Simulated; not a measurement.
# Converging the field response of a CaS (001) film, part 2 of 3

Which settings does the induced dipole of a CaS (001) film need, and which can be cut?

Plane-wave DFT, PBE, built-in PAW (the session's first sound run).

So far, equivalent conductor thickness p/(ε₀AE) (Å): step 2 (single point, setting first choice) 12.1; step 6 (single point, box 29.4 Å (run 4)) 13.7; step 7 (run, box 29.4 Å) 12.3; step 8 (single point, box 29.4 Å (run 5)) 12.1; step 9 (single point, box 29.4 Å (run 6)) 12.1.

### 10. Single point, box 21.4 Å

The cell differs from the one that the last finished run ended in (c 29.380 → 21.380 Å).

File input.yaml:

```yaml
crystal:
  lattice:
    - [4.02343758, 0.0, 0.0]
    - [0.0, 4.02343758, 0.0]
    - [0.0, 0.0, 21.38]
  atoms:
    - { symbol: Ca, position: [0.5, 0.5, 0.2338634238] }
    - { symbol: S, position: [0.0, 0.0, 0.2338634238] }
    - { symbol: Ca, position: [0.0, 0.0, 0.3669317119] }
    - { symbol: S, position: [0.5, 0.5, 0.3669317119] }
    - { symbol: Ca, position: [0.5, 0.5, 0.5] }
    - { symbol: S, position: [0.0, 0.0, 0.5] }
    - { symbol: Ca, position: [0.0, 0.0, 0.6330682881] }
    - { symbol: S, position: [0.5, 0.5, 0.6330682881] }
    - { symbol: Ca, position: [0.5, 0.5, 0.7661365762] }
    - { symbol: S, position: [0.0, 0.0, 0.7661365762] }
kpoints:
  mp_grid: { grid: [8, 8, 1] }
hamiltonian:
  xc: pbe
scf:
  occupations: { method: fixed }
  convergence: { dr2_threshold: 1.0e-10 }
efield:
  axis: 3
  dipole_correction: true
  ramp_position: 0.97
  ramp_width: 0.06
  amplitude: 0.1
output:
  write_potential: true
  write_density: true
  volumetric_format: npy
```

Command:

```console
$ dft run input.yaml --threads 4 --pin off --max-ram 6144MiB --backend cpu --events-out ev --progress --plain --runs-dir out
```

Numbers of over 12 decimals in the logs are rounded to 6 here.

What it wrote:

```text
[...]
Crystal: 10 atoms, lattice volume = 346.101 Å³
Basis set: ecut = 420 eV, 6783 PW (Γ)
Bands: 50, of which v1, the nominal top of the filled ones, is band 40 counted from 1 (39 counted from 0)
Symmetry: 8 space group operations
k-points: 15 of 64
[...]
k-point 0: bands = [... 36 lower, 2.3442, 2.3442, 2.5375, 2.5375, 4.9627, 5.2095, 5.4930, 5.5726, ... 6 higher]
  k-point 1: bands = [... 36 lower, 2.0961, 2.1987, 2.2613, 2.3763, 5.3613, 5.5824, 5.6338, 5.9203, ... 6 higher]
  k-point 2: bands = [... 36 lower, 1.8101, 1.8843, 2.0402, 2.0414, 5.9106, 6.2605, 6.2790, 6.4664, ... 6 higher]
  k-point 14: bands = [... 36 lower, 1.6181, 1.6181, 1.8193, 2.0648, 5.1707, 5.1707, 5.9054, 5.9054, ... 6 higher]
[key lines of the parts left out:]
SCF converged after 12 iterations
Free energy (F): -13615.424719 eV
Fermi energy:    2.537469 eV
Dipole field:    D = 0.056265 V/Å  (p = 0.107617 e·Å, saw-weighted, corrected)
```

Elapsed: 5 s, on 4 threads of Intel Xeon Platinum 8559C (Emerald Rapids), shared host; peak memory 0.82 GiB; 19 s of CPU time.

The dipole corresponds to a conductor 12.030 Å thick, -0.23 % from the first choice, at 0.66 times its CPU time.

### 11. Single point, box 25.4 Å

The cell differs from the one that the last finished run ended in (c 21.380 → 25.380 Å).

input.yaml, the sections that differ from step 10:

```yaml
crystal:
  lattice:
    - [4.02343758, 0.0, 0.0]
    - [0.0, 4.02343758, 0.0]
    - [0.0, 0.0, 25.38]
  atoms:
    - { symbol: Ca, position: [0.5, 0.5, 0.2758077226] }
    - { symbol: S, position: [0.0, 0.0, 0.2758077226] }
    - { symbol: Ca, position: [0.0, 0.0, 0.3879038613] }
    - { symbol: S, position: [0.5, 0.5, 0.3879038613] }
    - { symbol: Ca, position: [0.5, 0.5, 0.5] }
    - { symbol: S, position: [0.0, 0.0, 0.5] }
    - { symbol: Ca, position: [0.0, 0.0, 0.6120961387] }
    - { symbol: S, position: [0.5, 0.5, 0.6120961387] }
    - { symbol: Ca, position: [0.5, 0.5, 0.7241922774] }
    - { symbol: S, position: [0.0, 0.0, 0.7241922774] }
# kpoints, hamiltonian, scf, efield, output: as in step 10
```

What it wrote:

```text
[...]
Crystal: 10 atoms, lattice volume = 410.853 Å³
Basis set: ecut = 420 eV, 8037 PW (Γ)
Bands: 50, of which v1, the nominal top of the filled ones, is band 40 counted from 1 (39 counted from 0)
Symmetry: 8 space group operations
k-points: 15 of 64
[...]
k-point 0: bands = [... 36 lower, 1.2429, 1.2429, 1.4359, 1.4359, 3.8612, 4.1081, 4.4260, 4.4712, ... 6 higher]
  k-point 1: bands = [... 36 lower, 0.9947, 1.0973, 1.1596, 1.2748, 4.2601, 4.4802, 4.5595, 4.8148, ... 6 higher]
  k-point 2: bands = [... 36 lower, 0.7090, 0.7828, 0.9387, 0.9397, 4.8156, 5.1494, 5.1883, 5.3518, ... 6 higher]
  k-point 14: bands = [... 36 lower, 0.5166, 0.5166, 0.7183, 0.9634, 4.0691, 4.0691, 4.8046, 4.8046, ... 6 higher]
[key lines of the parts left out:]
SCF converged after 12 iterations
Free energy (F): -13615.424785 eV
Fermi energy:    1.435942 eV
Dipole field:    D = 0.047507 V/Å  (p = 0.107865 e·Å, saw-weighted, corrected)
```

Run time: 6.6 s. Hardware: 4 threads; peak memory 0.93 GiB.

The dipole corresponds to a conductor 12.057 Å thick, +0.00 % from the first choice, at 0.86 times its CPU time.

### 12. Single point, box 37.4 Å

The cell differs from the one that the last finished run ended in (c 25.380 → 37.380 Å).

input.yaml, the sections that differ from step 11:

```yaml
crystal:
  lattice:
    - [4.02343758, 0.0, 0.0]
    - [0.0, 4.02343758, 0.0]
    - [0.0, 0.0, 37.38]
  atoms:
    - { symbol: Ca, position: [0.5, 0.5, 0.3477795613] }
    - { symbol: S, position: [0.0, 0.0, 0.3477795613] }
    - { symbol: Ca, position: [0.0, 0.0, 0.4238897806] }
    - { symbol: S, position: [0.5, 0.5, 0.4238897806] }
    - { symbol: Ca, position: [0.5, 0.5, 0.5] }
    - { symbol: S, position: [0.0, 0.0, 0.5] }
    - { symbol: Ca, position: [0.0, 0.0, 0.5761102194] }
    - { symbol: S, position: [0.5, 0.5, 0.5761102194] }
    - { symbol: Ca, position: [0.5, 0.5, 0.6522204387] }
    - { symbol: S, position: [0.0, 0.0, 0.6522204387] }
# kpoints, hamiltonian, scf, efield, output: as in step 11
```

What it wrote:

```text
[...]
Crystal: 10 atoms, lattice volume = 605.109 Å³
Basis set: ecut = 420 eV, 11869 PW (Γ)
Bands: 50, of which v1, the nominal top of the filled ones, is band 40 counted from 1 (39 counted from 0)
Symmetry: 8 space group operations
k-points: 15 of 64
[...]
k-point 0: bands = [... 36 lower, -0.6466, -0.6466, -0.4535, -0.4535, 1.9719, 2.2186, 2.5338, 2.5817, ... 6 higher]
  k-point 1: bands = [... 36 lower, -0.8946, -0.7921, -0.7299, -0.6147, 2.3707, 2.5902, 2.6672, 2.9242, ... 6 higher]
  k-point 2: bands = [... 36 lower, -1.1805, -1.1066, -0.9507, -0.9498, 2.9233, 3.2583, 3.3042, 3.4609, ... 6 higher]
  k-point 14: bands = [... 36 lower, -1.3728, -1.3728, -1.1713, -0.9262, 2.1797, 2.1797, 2.9151, 2.9151, ... 6 higher]
[key lines of the parts left out:]
SCF converged after 13 iterations
Free energy (F): -13615.424709 eV
Fermi energy:    -0.453474 eV
Dipole field:    D = 0.032255 V/Å  (p = 0.107863 e·Å, saw-weighted, corrected)
```

The job ended after 9.8 s (4 threads; peak memory 1.2 GiB; 38 s of CPU time).

The dipole corresponds to a conductor 12.057 Å thick, +0.00 % from the first choice, at 1.3 times its CPU time.

### 13. Run, box 29.4 Å (run 2)

input.yaml, the sections that differ from step 12:

```yaml
crystal:
  lattice:
    - [4.02343758, 0.0, 0.0]
    - [0.0, 4.02343758, 0.0]
    - [0.0, 0.0, 29.38]
  atoms:
    - { symbol: Ca, position: [0.5, 0.5, 0.3063308373] }
    - { symbol: S, position: [0.0, 0.0, 0.3063308373] }
    - { symbol: Ca, position: [0.0, 0.0, 0.4031654187] }
    - { symbol: S, position: [0.5, 0.5, 0.4031654187] }
    - { symbol: Ca, position: [0.5, 0.5, 0.5] }
    - { symbol: S, position: [0.0, 0.0, 0.5] }
    - { symbol: Ca, position: [0.0, 0.0, 0.5968345813] }
    - { symbol: S, position: [0.5, 0.5, 0.5968345813] }
    - { symbol: Ca, position: [0.5, 0.5, 0.6936691627] }
    - { symbol: S, position: [0.0, 0.0, 0.6936691627] }
efield:
  axis: 3
  dipole_correction: true
  ramp_position: 0.97
  ramp_width: 0.06
  amplitude: 0.005
# kpoints, hamiltonian, scf, output: as in step 12
```

What it wrote:

```text
[...]
Crystal: 10 atoms, lattice volume = 475.605 Å³
Basis set: ecut = 420 eV, 9291 PW (Γ)
Bands: 50, of which v1, the nominal top of the filled ones, is band 40 counted from 1 (39 counted from 0)
Symmetry: 8 space group operations
k-points: 15 of 64
[...]
k-point 0: bands = [... 36 lower, 0.4576, 0.4576, 0.6025, 0.6025, 3.0779, 3.3014, 3.6663, 3.7806, ... 6 higher]
  k-point 1: bands = [... 36 lower, 0.1770, 0.3151, 0.3431, 0.4359, 3.4797, 3.6773, 3.9108, 4.0222, ... 6 higher]
  k-point 2: bands = [... 36 lower, -0.0874, 0.0100, 0.0830, 0.1194, 4.1964, 4.2144, 4.3955, 4.5377, ... 6 higher]
  k-point 14: bands = [... 36 lower, -0.2971, -0.2971, -0.0287, 0.1062, 3.2750, 3.2750, 4.0022, 4.0022, ... 6 higher]
[key lines of the parts left out:]
SCF converged after 12 iterations
Free energy (F): -13615.419252 eV
Fermi energy:    0.602474 eV
Dipole field:    D = 0.002053 V/Å  (p = 0.005395 e·Å, saw-weighted, corrected)
```

The job ended after 7.2 s (4 threads; peak memory 1 GiB).

The dipole corresponds to a conductor 12.061 Å thick, +0.03 % from the first choice, at 0.95 times its CPU time.

### 14. Single point, box 29.4 Å (run 7)

input.yaml, as its differences from that of step 13:

```diff
@@ -28,3 +28,3 @@
   ramp_width: 0.06
-  amplitude: 0.005
+  amplitude: 0.03
 output:
```

What it wrote:

```text
[...]
Crystal: 10 atoms, lattice volume = 475.605 Å³
Basis set: ecut = 420 eV, 9291 PW (Γ)
Bands: 50, of which v1, the nominal top of the filled ones, is band 40 counted from 1 (39 counted from 0)
Symmetry: 8 space group operations
k-points: 15 of 64
[...]
k-point 0: bands = [... 36 lower, 0.4558, 0.4558, 0.6057, 0.6057, 3.0763, 3.3019, 3.6666, 3.7580, ... 6 higher]
  k-point 1: bands = [... 36 lower, 0.1785, 0.3127, 0.3445, 0.4398, 3.4778, 3.6777, 3.8873, 4.0132, ... 6 higher]
  k-point 2: bands = [... 36 lower, -0.0879, 0.0052, 0.0900, 0.1212, 4.1503, 4.2581, 4.3931, 4.5389, ... 6 higher]
  k-point 14: bands = [... 36 lower, -0.2960, -0.2960, -0.0352, 0.1128, 3.2743, 3.2743, 4.0023, 4.0023, ... 6 higher]
[key lines of the parts left out:]
SCF converged after 13 iterations
Free energy (F): -13615.419724 eV
Fermi energy:    0.605702 eV
Dipole field:    D = 0.012310 V/Å  (p = 0.032355 e·Å, saw-weighted, corrected)
```

It took 7.3 s on 4 threads; peak memory 1 GiB; 28 s of CPU time.

The dipole corresponds to a conductor 12.055 Å thick, -0.01 % from the first choice, at 0.96 times its CPU time.

### 15. Run, box 29.4 Å (run 3)

input.yaml, as its differences from that of step 14:

```diff
@@ -28,3 +28,3 @@
   ramp_width: 0.06
-  amplitude: 0.03
+  amplitude: 0.3
 output:
```

What it wrote:

```text
[...]
Crystal: 10 atoms, lattice volume = 475.605 Å³
Basis set: ecut = 420 eV, 9291 PW (Γ)
Bands: 50, of which v1, the nominal top of the filled ones, is band 40 counted from 1 (39 counted from 0)
Symmetry: 8 space group operations
k-points: 15 of 64
[...]
k-point 0: bands = [... 36 lower, 0.4253, 0.4253, 0.7850, 0.7850, 2.9482, 3.1027, 3.3204, 3.6962, ... 6 higher]
  k-point 1: bands = [... 36 lower, 0.2889, 0.2931, 0.4601, 0.6339, 3.2215, 3.3471, 3.6995, 4.0378, ... 6 higher]
  k-point 2: bands = [... 36 lower, -0.0887, 0.0064, 0.2507, 0.3199, 3.5446, 4.1968, 4.4634, 4.5403, ... 6 higher]
  k-point 14: bands = [... 36 lower, -0.2607, -0.2002, -0.2002, 0.3567, 3.2130, 3.2130, 4.0101, 4.0101, ... 6 higher]
[key lines of the parts left out:]
SCF converged after 13 iterations
Free energy (F): -13615.467796 eV
Fermi energy:    0.785005 eV
Dipole field:    D = 0.123224 V/Å  (p = 0.323877 e·Å, saw-weighted, corrected)
```

The job ended after 7.4 s (4 threads; peak memory 1 GiB; 29 s of CPU time).

The dipole corresponds to a conductor 12.068 Å thick, +0.09 % from the first choice, at 0.98 times its CPU time.

### 16. Single point, box 29.4 Å (run 8)

input.yaml, as its differences from that of step 15:

```diff
@@ -22,3 +22,3 @@
   occupations: { method: fixed }
-  convergence: { dr2_threshold: 1.0e-10 }
+  convergence: { dr2_threshold: 0.0001 }
 efield:
@@ -28,3 +28,3 @@
   ramp_width: 0.06
-  amplitude: 0.3
+  amplitude: 0.1
 output:
```

What it wrote:

```text
[...]
Crystal: 10 atoms, lattice volume = 475.605 Å³
Basis set: ecut = 420 eV, 9291 PW (Γ)
Bands: 50, of which v1, the nominal top of the filled ones, is band 40 counted from 1 (39 counted from 0)
Symmetry: 8 space group operations
k-points: 15 of 64
[...]
k-point 0: bands = [... 36 lower, 0.4395, 0.4395, 0.6321, 0.6321, 3.0573, 3.3041, 3.6234, 3.6675, ... 6 higher]
  k-point 1: bands = [... 36 lower, 0.1910, 0.2940, 0.3559, 0.4709, 3.4562, 3.6760, 3.7563, 4.0102, ... 6 higher]
  k-point 2: bands = [... 36 lower, -0.0945, -0.0206, 0.1348, 0.1360, 4.0115, 4.3440, 4.3894, 4.5466, ... 6 higher]
  k-point 14: bands = [... 36 lower, -0.2871, -0.2871, -0.0848, 0.1595, 3.2648, 3.2648, 4.0003, 4.0003, ... 6 higher]
[key lines of the parts left out:]
SCF converged after 7 iterations
Free energy (F): -13615.424627 eV
Fermi energy:    0.632139 eV
Dipole field:    D = 0.040857 V/Å  (p = 0.107386 e·Å, saw-weighted, corrected)
```

Elapsed: 6.5 s, on 4 threads; peak memory 1 GiB.

The dipole corresponds to a conductor 12.004 Å thick, -0.44 % from the first choice, at 0.86 times its CPU time.

### 17. Single point, box 29.4 Å (run 9)

input.yaml, as its differences from that of step 16:

```diff
@@ -22,3 +22,3 @@
   occupations: { method: fixed }
-  convergence: { dr2_threshold: 0.0001 }
+  convergence: { dr2_threshold: 1.0e-06 }
 efield:
```

What it wrote:

```text
[...]
Crystal: 10 atoms, lattice volume = 475.605 Å³
Basis set: ecut = 420 eV, 9291 PW (Γ)
Bands: 50, of which v1, the nominal top of the filled ones, is band 40 counted from 1 (39 counted from 0)
Symmetry: 8 space group operations
k-points: 15 of 64
[...]
k-point 0: bands = [... 36 lower, 0.4413, 0.4413, 0.6343, 0.6343, 3.0597, 3.3064, 3.6241, 3.6696, ... 6 higher]
  k-point 1: bands = [... 36 lower, 0.1932, 0.2958, 0.3580, 0.4731, 3.4585, 3.6782, 3.7572, 4.0123, ... 6 higher]
  k-point 2: bands = [... 36 lower, -0.0925, -0.0187, 0.1371, 0.1381, 4.0127, 4.3464, 4.3917, 4.5490, ... 6 higher]
  k-point 14: bands = [... 36 lower, -0.2850, -0.2850, -0.0832, 0.1618, 3.2675, 3.2675, 4.0029, 4.0029, ... 6 higher]
[key lines of the parts left out:]
SCF converged after 9 iterations
Free energy (F): -13615.424631 eV
Fermi energy:    0.634338 eV
Dipole field:    D = 0.041006 V/Å  (p = 0.107778 e·Å, saw-weighted, corrected)
```

Run time: 6.6 s. Hardware: 4 threads; peak memory 1 GiB; 26 s of CPU time.

The dipole corresponds to a conductor 12.048 Å thick, -0.08 % from the first choice, at 0.88 times its CPU time.

### 18. Single point, box 29.4 Å (run 10)

input.yaml, as its differences from that of step 17:

```diff
@@ -22,3 +22,3 @@
   occupations: { method: fixed }
-  convergence: { dr2_threshold: 1.0e-06 }
+  convergence: { dr2_threshold: 1.0e-08 }
 efield:
```

What it wrote:

```text
[...]
Crystal: 10 atoms, lattice volume = 475.605 Å³
Basis set: ecut = 420 eV, 9291 PW (Γ)
Bands: 50, of which v1, the nominal top of the filled ones, is band 40 counted from 1 (39 counted from 0)
Symmetry: 8 space group operations
k-points: 15 of 64
[...]
k-point 0: bands = [... 36 lower, 0.4416, 0.4416, 0.6347, 0.6347, 3.0600, 3.3068, 3.6242, 3.6699, ... 6 higher]
  k-point 1: bands = [... 36 lower, 0.1935, 0.2961, 0.3583, 0.4735, 3.4589, 3.6786, 3.7573, 4.0126, ... 6 higher]
  k-point 2: bands = [... 36 lower, -0.0923, -0.0184, 0.1375, 0.1384, 4.0128, 4.3468, 4.3921, 4.5494, ... 6 higher]
  k-point 14: bands = [... 36 lower, -0.2847, -0.2847, -0.0830, 0.1621, 3.2679, 3.2679, 4.0033, 4.0033, ... 6 higher]
[key lines of the parts left out:]
SCF converged after 11 iterations
Free energy (F): -13615.424632 eV
Fermi energy:    0.634675 eV
Dipole field:    D = 0.041037 V/Å  (p = 0.107860 e·Å, saw-weighted, corrected)
```

Wall time 6.9 s (4 threads); peak memory 1 GiB.

The dipole corresponds to a conductor 12.057 Å thick, -0.00 % from the first choice, at 0.91 times its CPU time.

### 19. Single point, box 29.4 Å (run 11)

This step: plane-wave DFT, LDA, built-in PAW.

input.yaml, as its differences from that of step 18:

```diff
@@ -19,6 +19,6 @@
 hamiltonian:
-  xc: pbe
+  xc: lda
 scf:
   occupations: { method: fixed }
-  convergence: { dr2_threshold: 1.0e-08 }
+  convergence: { dr2_threshold: 1.0e-10 }
 efield:
```

What it wrote:

```text
[...]
Crystal: 10 atoms, lattice volume = 475.605 Å³
Basis set: ecut = 420 eV, 9291 PW (Γ)
Bands: 50, of which v1, the nominal top of the filled ones, is band 40 counted from 1 (39 counted from 0)
Symmetry: 8 space group operations
k-points: 15 of 64
[...]
k-point 0: bands = [... 36 lower, 0.2070, 0.2070, 0.4024, 0.4024, 2.6269, 2.8732, 3.2390, 3.3619, ... 6 higher]
  k-point 1: bands = [... 36 lower, -0.0556, 0.0559, 0.1165, 0.2334, 3.0363, 3.2588, 3.4885, 3.6030, ... 6 higher]
  k-point 2: bands = [... 36 lower, -0.3452, -0.2681, -0.1163, -0.1111, 3.7180, 3.9473, 4.0376, 4.1582, ... 6 higher]
  k-point 14: bands = [... 36 lower, -0.5331, -0.5331, -0.3266, -0.0827, 2.8428, 2.8428, 3.5938, 3.5938, ... 6 higher]
[key lines of the parts left out:]
SCF converged after 12 iterations
Free energy (F): -13232.054706 eV
Fermi energy:    0.402438 eV
Dipole field:    D = 0.041358 V/Å  (p = 0.108703 e·Å, saw-weighted, corrected)
```

Run time: 7.3 s. Hardware: 4 threads; peak memory 1 GiB.

The dipole corresponds to a conductor 12.151 Å thick, +0.78 % from the first choice, at 0.96 times its CPU time.

(Continued in part 3 of 3.)

[Logs are printed without paths, hosts, clocks, repeated set-up lines and the standing remarks that a program may print on its own settings, such as how far it seeks lower states.]

[Hosts, paths, dates, database ids (printed as entryN), source tags and the programs' standing remarks are cut or masked in the printed files.]

[Maps of the electrostatic potential energy from the program leave out the sawtooth potential of an applied field or a dipole correction, so their vacuum need not be flat; planar profiles and work functions include it.]
